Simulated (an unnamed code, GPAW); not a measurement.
# Geometry or basis: what sets the conductance of a Pb chain with an H atom on top of one atom

Aim: the conductance of a Pb chain with an H atom on top of one atom after relaxation, and whether geometry, basis or functional moves it most.

Program: GPAW 26.7.0 and the unnamed code. Level of theory: unnamed-code plane waves; relaxation of the junction with the lead ends held, in the first sound run; inputs show where later runs differ. Results are calculated unless marked as measured.

Most raw output is cut from this account.

### Step 1. The starting structure

The cell holds 14 atoms: 13 Pb and 1 H. Cell: a = 9.000 Å, b = 9.000 Å, c = 37.700 Å, α = 90.0°, β = 90.0°, γ = 90.0°. Regions: left lead, 6 atoms (6 Pb); channel, 2 atoms (1 Pb and 1 H); right lead, 6 atoms (6 Pb). Vacuum lies along a and b. The structure is stacked along c, and the current runs across the ab planes.

### Step 2. Relaxing the atoms

Transmission follows bond lengths closely, so the atoms between the held lead ends are relaxed first, from a slightly shaken start that lets symmetry break.

input.yaml reads:

```yaml
crystal:
  lattice:
    - [9.0, 0.0, 0.0]
    - [0.0, 9.0, 0.0]
    - [0.0, 0.0, 37.7]
  atoms:
    - { symbol: Pb, position: [0.5, 0.5, 0.0384615385] }
    - { symbol: Pb, position: [0.5, 0.5, 0.1153846154] }
    - { symbol: Pb, position: [0.5, 0.5, 0.1923076923] }
    - { symbol: Pb, position: [0.5, 0.5, 0.2692307692] }
    - { symbol: Pb, position: [0.5023183992, 0.4967350861, 0.3449017318] }
    - { symbol: Pb, position: [0.4902500981, 0.4988225595, 0.4240697133] }
    - { symbol: Pb, position: [0.5001102421, 0.5017061468, 0.5008142479] }
    - { symbol: H, position: [0.6746484028, 0.5088409557, 0.499302195] }
    - { symbol: Pb, position: [0.5012451769, 0.5091319361, 0.5768321599] }
    - { symbol: Pb, position: [0.5003809817, 0.4982937349, 0.6541123553] }
    - { symbol: Pb, position: [0.5, 0.5, 0.7307692308] }
    - { symbol: Pb, position: [0.5, 0.5, 0.8076923077] }
    - { symbol: Pb, position: [0.5, 0.5, 0.8846153846] }
    - { symbol: Pb, position: [0.5, 0.5, 0.9615384615] }
kpoints:
  mp_grid: { grid: [1, 1, 2] }
hamiltonian:
  xc: pbe
scf:
  occupations: { method: fermi_dirac, width: 0.1 }
relax:
  f_tol: 0.03
  max_steps: 80
  constraints: [{ sites: [0, 1, 2, 3, 10, 11, 12, 13] }]
```

Run with:

```sh
$ dft run input.yaml --threads 4 --pin off --max-ram 8192MiB --backend cpu --events-out ev --progress --plain --runs-dir out
```

Elapsed: 4.2 min, on 4 threads of Arm Neoverse N1, shared host; peak memory 3.7 GiB.

Relaxation path:

```tsv
step	energy less that of the first step (eV)	largest force component (eV/Å)
1	0.0000	4.4513
2	-0.6206	0.4031
3	-0.6488	0.1170
4	-0.6914	0.1442
5	-0.7385	0.1707
6	-0.7899	0.1005
7	-0.8081	0.0459
8	-0.8266	0.0666
9	-0.8470	0.0957
10	-0.8623	0.2667
11	-0.8778	0.0556
12	-0.8842	0.0202
13	-0.8894	0.0802
14	-0.8913	0.0411
15	-0.8920	0.0076
```

The atoms that moved most (Å):

```tsv
atom	dx	dy	dz	length
Pb5	-1.029	-0.102	-0.046	1.035
Pb10	-0.987	-0.167	0.078	1.004
Pb7	-0.411	-0.080	-0.039	0.420
Pb6	0.215	0.020	-0.284	0.356
Pb9	0.112	-0.085	0.236	0.274
H8	-0.126	0.141	0.031	0.192
```

This step gave:

```yaml
free_energy: -154782.9335 eV
smearing_term_ts: 0.5458 eV
symmetry_operations: 1
```

The relaxation lowered the energy of the cell by 0.892 eV.

### Step 3. Plane waves, PBE

Plane waves give the reference curve, free of the bias of atom-centred orbitals.

This step: unnamed-code plane waves; Landauer transmission by layers, zero bias (unnamed code).

input.yaml reads:

```yaml
crystal:
  lattice:
    - [9.0, 0.0, 0.0]
    - [0.0, 9.0, 0.0]
    - [0.0, 0.0, 37.7]
  atoms:
    - { symbol: Pb, position: [0.5, 0.5, 0.0384615385] }
    - { symbol: Pb, position: [0.5, 0.5, 0.1153846154] }
    - { symbol: Pb, position: [0.5, 0.5, 0.1923076923] }
    - { symbol: Pb, position: [0.5, 0.5, 0.2692307692] }
    - { symbol: Pb, position: [0.3880140949, 0.4854029611, 0.3436813904] }
    - { symbol: Pb, position: [0.5140998844, 0.5010197841, 0.4165490131] }
    - { symbol: Pb, position: [0.4544682851, 0.492766241, 0.4997740518] }
    - { symbol: H, position: [0.6606790646, 0.5245305053, 0.5001241359] }
    - { symbol: Pb, position: [0.5136603868, 0.499653498, 0.5830806503] }
    - { symbol: Pb, position: [0.390664467, 0.4797585186, 0.6561685047] }
    - { symbol: Pb, position: [0.5, 0.5, 0.7307692308] }
    - { symbol: Pb, position: [0.5, 0.5, 0.8076923077] }
    - { symbol: Pb, position: [0.5, 0.5, 0.8846153846] }
    - { symbol: Pb, position: [0.5, 0.5, 0.9615384615] }
kpoints:
  mp_grid: { grid: [1, 1, 2] }
hamiltonian:
  xc: pbe
scf:
  occupations: { method: fermi_dirac, width: 0.1 }
output:
  transmission:
    leads: [[0, 1]]
    e_range: [-2, 2]
    de: 0.025
    kmesh: [1, 1]
    reduced_basis: true
  write_potential: true
  write_density: true
  volumetric_format: npy
  elf: true
```

The job ended after 2.5 min (4 threads; peak memory 3.7 GiB; 7 min of CPU time).

This step gave:

```
lead level                                              : 0 eV from the Fermi level
transmission at the Fermi level (one spin)              : 1.888
open channels of the lead at the Fermi level (one spin) : 3
step of the potential along the lead                    : 28.3 meV
offset of the lead                                      : 0 Å
filling of the lead less its bulk value, in size        : 6.3 meV
conductance                                             : 1.887 G₀
```

One spin. Transmission, zone mean against energy, zero at the Fermi level:

```tsv
energy (eV)	transmission, zone mean
-2.000	0.127
-1.900	0.188
-1.800	0.288
-1.700	0.453
-1.600	0.707
-1.500	0.959
-1.450	1.000
-1.400	0.954
-1.300	0.714
-1.200	0.485
-1.100	0.340
-1.000	0.260
-0.900	0.231
-0.800	0.288
-0.700	1.02
-0.600	1.22
-0.500	1.58
-0.400	1.81
-0.300	1.86
-0.200	1.88
-0.100	1.89
0.000	1.89
0.100	1.87
0.200	1.85
0.300	1.84
0.400	1.85
0.500	1.88
0.600	1.93
0.700	1.97
0.800	2.00
0.900	2.02
1.000	2.02
1.075	2.03
1.100	2.03
1.200	2.02
1.300	2.02
1.400	2.01
1.500	2.00
1.600	1.99
1.700	1.98
1.800	1.95
1.900	1.90
2.000	1.81
```

One spin. The open channels, zone mean by energy, zero at the Fermi level:

energy (eV), open channels, zone mean and a bar from the least value:
```
   -2.000       1.00 
   -1.900       1.00 
   -1.800       1.00 
   -1.700       1.00 
   -1.600       1.00 
   -1.500       1.00 
   -1.400       1.00 
   -1.300       1.00 
   -1.200       1.00 
   -1.100       1.00 
   -1.000       1.00 
   -0.900       1.00 
   -0.800       1.00 
   -0.700       3.00 ##############################
   -0.600       3.00 ##############################
   -0.500       3.00 ##############################
   -0.400       3.00 ##############################
   -0.300       3.00 ##############################
   -0.200       3.00 ##############################
   -0.100       3.00 ##############################
    0.000       3.00 ##############################
    0.100       3.00 ##############################
    0.200       3.00 ##############################
    0.300       3.00 ##############################
    0.400       3.00 ##############################
    0.500       3.00 ##############################
    0.600       3.00 ##############################
    0.700       3.00 ##############################
    0.800       3.00 ##############################
    0.900       3.00 ##############################
    1.000       3.00 ##############################
    1.100       3.00 ##############################
    1.200       3.00 ##############################
    1.300       3.00 ##############################
    1.400       3.00 ##############################
    1.500       3.00 ##############################
    1.600       3.00 ##############################
    1.700       3.00 ##############################
    1.800       3.00 ##############################
    1.900       3.00 ##############################
    2.000       3.00 ##############################
```

Crystal 0, spin -, k parallel (0, 0); distinct values, listed up to 1.5 1/Å. Im kz of the slowest decaying states against energy, zero at the Fermi level:

```tsv
energy (eV)	decay 1 (Å⁻¹)	decay 2 (Å⁻¹)	decay 3 (Å⁻¹)	decay 4 (Å⁻¹)
-2.0000	0.513	0.513	1.16	1.29
-1.7500	0.463	0.463	1.13	1.26
-1.5000	0.406	0.406	1.10	1.23
-1.2500	0.337	0.338	1.07	1.21
-1.0000	0.249	0.249	1.03	1.18
-0.7500	0.0940	0.0947	1.00	1.15
-0.5000	0.966	1.12	1.18	1.19
-0.2500	0.930	1.09	1.16	1.16
0.0000	0.893	1.06	1.14	1.14
0.2500	0.854	1.03	1.11	1.11
0.5000	0.814	0.994	1.09	1.09
0.7500	0.771	0.960	1.06	1.06
1.0000	0.726	0.924	1.03	1.03
1.2500	0.678	0.888	1.00	1.00
1.5000	0.626	0.849	0.973	0.973
1.7500	0.570	0.809	0.942	0.942
2.0000	0.508	0.766	0.910	0.910
```

Crystal 0, spin -, k parallel (0, 0). Re kz of states that move upwards against energy, zero at the Fermi level:

```tsv
energy (eV)	channel 1 (Å⁻¹)	channel 2 (Å⁻¹)	channel 3 (Å⁻¹)
-2.000	-0.985	-	-
-1.800	-0.959	-	-
-1.600	-0.936	-	-
-1.400	-0.915	-	-
-1.200	-0.895	-	-
-1.000	-0.876	-	-
-0.800	-0.857	-	-
-0.600	-0.840	0.153	0.154
-0.400	-0.823	0.260	0.260
-0.200	-0.806	0.335	0.335
0.000	-0.790	0.397	0.397
0.200	-0.774	0.452	0.452
0.400	-0.758	0.502	0.502
0.600	-0.742	0.548	0.548
0.800	-0.727	0.591	0.591
1.000	-0.712	0.633	0.633
1.200	-0.697	0.673	0.673
1.400	-0.682	0.712	0.712
1.600	-0.668	0.750	0.750
1.800	-0.653	0.788	0.789
2.000	-0.639	0.827	0.827
```

The electrostatic potential energy of an electron (with the applied field's), less the Fermi level, planar mean oscillates, so the rows of the table below give means over windows of 2.8 Å about each position, cut where the curve ends. Its maxima inside the range that stand out by 2 % of the span (Å: eV): 2.9: 3.86, 5.7: 3.86, 8.7: 3.83, 11.5: 3.71, 14.3: 3.64, 17.4: 3.83, 20.3: 3.83, 23.4: 3.64, 26.2: 3.72, 29.0: 3.83, 32.0: 3.86, 34.8: 3.86. Its minima: 1.5: 2.04, 4.4: 2.05, 7.2: 2.05, 10.2: 1.96, 13.0: 1.94, 15.8: 1.84, 18.9: 1.72, 21.9: 1.84, 24.7: 1.94, 27.5: 1.97, 30.5: 2.05, 33.3: 2.05, 36.2: 2.04.

Table of electrostatic potential energy of an electron (with the applied field's), less the Fermi level, planar mean by z; means over each step:

z (Å), electrostatic potential energy of an electron (with the applied field's), less the Fermi level, planar mean (eV) and a bar from the least value:
```
     1.40       2.91 #######################
     4.20       2.90 #######################
     7.00       2.90 #######################
     9.80       2.84 ################
    12.60       2.79 #########
    15.40       2.71 
    18.20       2.84 ################
    21.00       2.92 #########################
    23.80       2.73 ###
    26.60       2.81 ############
    29.40       2.94 ###########################
    32.20       2.97 ##############################
    35.00       2.97 ##############################
```

The valence density, planar mean oscillates, so the rows of the table below give means over windows of 2.87 Å about each position, cut where the curve ends. Its maxima inside the range that stand out by 2 % of the span (Å: e/Å³): 1.5: 0.141, 4.4: 0.139, 7.2: 0.140, 10.2: 0.141, 13.0: 0.141, 15.8: 0.139, 18.9: 0.155, 21.9: 0.140, 24.7: 0.141, 27.5: 0.141, 30.5: 0.140, 33.3: 0.139, 36.2: 0.141. Its minima: 2.9: 0.0145, 5.7: 0.0144, 8.7: 0.0145, 11.5: 0.0162, 14.3: 0.0174, 17.2: 0.0109, 20.5: 0.0109, 23.4: 0.0173, 26.2: 0.0161, 29.0: 0.0145, 32.0: 0.0144, 34.8: 0.0145.

The valence density, planar mean by z; means over each step:

```tsv
z (Å)	valence density, planar mean (e/Å³)
1.44	0.0601
4.30	0.0600
7.17	0.0601
10.04	0.0602
12.91	0.0609
15.78	0.0596
18.65	0.0637
21.52	0.0586
24.39	0.0611
27.26	0.0605
30.13	0.0601
33.00	0.0600
35.88	0.0600
```

Valence density in the ca plane at fractional y = 0.480, with atoms of Pb within 0.2 Å of it. It is the smooth field of the valence electrons, not physical close to the nuclei.

Values in e/Å³, 13 rows by 16 columns, each cell a mean:
```
0.0 0.0 0.0 0.0 0.0 0.0 0.0 0.0 0.0 0.0 0.0 0.0 0.0 0.0 0.0 0.0
0.0 0.0 0.0 0.0 0.0 0.0 0.0 0.0 0.0 0.0 0.0 0.0 0.0 0.0 0.0 0.0
0.0 0.0 0.0 0.0 0.0 0.0 0.0 0.0 0.0 0.0 0.0 0.0 0.0 0.0 0.0 0.0
0.0 0.0 0.0 0.0 0.0 0.0 0.0 0.1 0.2 0.0 0.0 0.0 0.0 0.0 0.0 0.0
0.1 0.0 0.0 0.0 0.3 0.3 0.1 0.2 0.4 0.1 0.2 0.4 0.1 0.0 0.0 0.0
0.5 0.1 0.1 0.2 2.2 2.6 0.2 0.4 0.7 0.1 1.1 3.5 0.4 0.1 0.1 0.2
0.9 0.5 1.0 0.3 3.2 3.7 0.3 2.2 4.4 0.3 1.5 5.3 0.6 0.7 0.9 0.3
0.4 1.9 5.6 0.5 0.6 0.7 0.2 2.0 3.9 0.3 0.4 0.9 0.3 3.2 4.7 0.4
0.1 1.3 3.7 0.4 0.1 0.1 0.1 0.3 0.5 0.1 0.1 0.1 0.1 2.0 2.9 0.2
0.0 0.2 0.4 0.1 0.0 0.0 0.0 0.0 0.1 0.0 0.0 0.0 0.0 0.2 0.3 0.1
0.0 0.0 0.0 0.0 0.0 0.0 0.0 0.0 0.0 0.0 0.0 0.0 0.0 0.0 0.0 0.0
0.0 0.0 0.0 0.0 0.0 0.0 0.0 0.0 0.0 0.0 0.0 0.0 0.0 0.0 0.0 0.0
0.0 0.0 0.0 0.0 0.0 0.0 0.0 0.0 0.0 0.0 0.0 0.0 0.0 0.0 0.0 0.0
```
Columns run along c (16.0 Å, from fractional 0.29 to 0.71 of the cell), rows up along a (9.0 Å). Atoms in or near the plane, at fractional coordinates: Pb at (0.34, 0.39), Pb at (0.42, 0.51), Pb at (0.50, 0.45), Pb at (0.58, 0.51), Pb at (0.66, 0.39).

Electrostatic potential energy in the ca plane at fractional y = 0.480, with atoms of Pb within 0.2 Å of it. With pseudopotentials it is smooth inside the atoms' cores, unlike the true potential.

Values in eV, 13 rows by 16 columns, each cell a mean:
```
  2   2   2   2   2   2   2   2   2   2   2   2   2   2   2   2
  2   2   2   2   2   2   2   2   2   2   2   2   2   2   2   2
  2   2   2   2   1   1   2   2   2   2   2   1   2   2   2   2
  1   2   2   1   0   0   2   1   0   2   1   0   1   2   2   2
 -1   1   1   0  -8  -9   0  -1  -5   1  -4 -11  -1   1   1   1
-12   0  -1  -2 -32 -35  -3 -10 -17  -2 -22 -39 -10  -1  -1  -3
-20 -12 -24  -6 -35 -37  -5 -31 -37  -8 -26 -37 -14 -17 -22  -7
 -9 -29 -36 -13 -17 -18  -2 -29 -37  -7 -10 -24  -6 -34 -36  -8
 -1 -24 -38  -9  -1  -1   0  -7 -13  -1   0  -2  -2 -30 -36  -4
  1  -4 -11  -1   1   1   1   1   0   1   1   1   1  -6  -8   0
  2   1   0   1   2   2   2   2   2   2   2   2   1   1   0   1
  2   2   1   2   2   2   2   2   2   2   2   2   2   2   2   2
  2   2   2   2   2   2   2   2   2   2   2   2   2   2   2   2
```
Columns run along c (16.0 Å, from fractional 0.29 to 0.71 of the cell; values clipped at the 3rd and 97th percentile), rows up along a (9.0 Å). Atoms in or near the plane, at fractional coordinates: Pb at (0.34, 0.39), Pb at (0.42, 0.51), Pb at (0.50, 0.45), Pb at (0.58, 0.51), Pb at (0.66, 0.39).

ELF in the ca plane at fractional y = 0.480, with atoms of Pb within 0.2 Å of it. It is the smooth field of the valence electrons, not physical close to the nuclei.

Values, 13 rows by 16 columns, each cell a mean:
```
0.00 0.00 0.00 0.00 0.00 0.00 0.00 0.02 0.04 0.00 0.00 0.00 0.00 0.00 0.00 0.00
0.01 0.00 0.00 0.00 0.01 0.01 0.01 0.32 0.54 0.05 0.00 0.01 0.01 0.00 0.00 0.01
0.09 0.03 0.02 0.05 0.09 0.06 0.03 0.71 0.93 0.20 0.03 0.09 0.07 0.03 0.02 0.06
0.27 0.12 0.09 0.17 0.29 0.26 0.08 0.84 0.99 0.31 0.17 0.30 0.22 0.11 0.09 0.20
0.41 0.24 0.20 0.32 0.41 0.41 0.19 0.72 0.91 0.26 0.35 0.41 0.38 0.23 0.21 0.35
0.41 0.31 0.29 0.37 0.32 0.30 0.30 0.33 0.38 0.25 0.38 0.23 0.40 0.32 0.29 0.39
0.36 0.34 0.35 0.36 0.24 0.22 0.35 0.28 0.17 0.34 0.34 0.12 0.36 0.35 0.35 0.36
0.36 0.30 0.11 0.37 0.33 0.36 0.37 0.32 0.21 0.39 0.36 0.35 0.35 0.24 0.16 0.36
0.36 0.37 0.22 0.42 0.25 0.22 0.31 0.51 0.52 0.41 0.23 0.22 0.37 0.33 0.28 0.40
0.31 0.45 0.44 0.42 0.18 0.08 0.15 0.49 0.57 0.26 0.08 0.12 0.34 0.44 0.45 0.39
0.18 0.36 0.39 0.27 0.10 0.02 0.03 0.16 0.22 0.07 0.02 0.06 0.20 0.35 0.38 0.25
0.06 0.14 0.15 0.09 0.03 0.00 0.00 0.01 0.02 0.01 0.00 0.02 0.06 0.13 0.15 0.09
0.01 0.02 0.03 0.01 0.00 0.00 0.00 0.00 0.00 0.00 0.00 0.00 0.01 0.02 0.02 0.01
```
Columns run along c (16.0 Å, from fractional 0.29 to 0.71 of the cell), rows up along a (9.0 Å). Atoms in or near the plane, at fractional coordinates: Pb at (0.34, 0.39), Pb at (0.42, 0.51), Pb at (0.50, 0.45), Pb at (0.58, 0.51), Pb at (0.66, 0.39).

T at the Fermi level is 1.89; the potential still steps by 28.3 meV from one lead period to the next, more than the program accepts for a lead, so the cell is too short for a firm reference, and the program's own error estimates apply.

[end of part 1 of 2]

[Logs are printed without paths, hosts, clocks, repeated set-up lines and the standing remarks that a program may print on its own settings, such as how far it seeks lower states.]

[Hosts, paths, dates, database ids (printed as entryN), source tags and the programs' standing remarks are cut or masked in the printed files.]
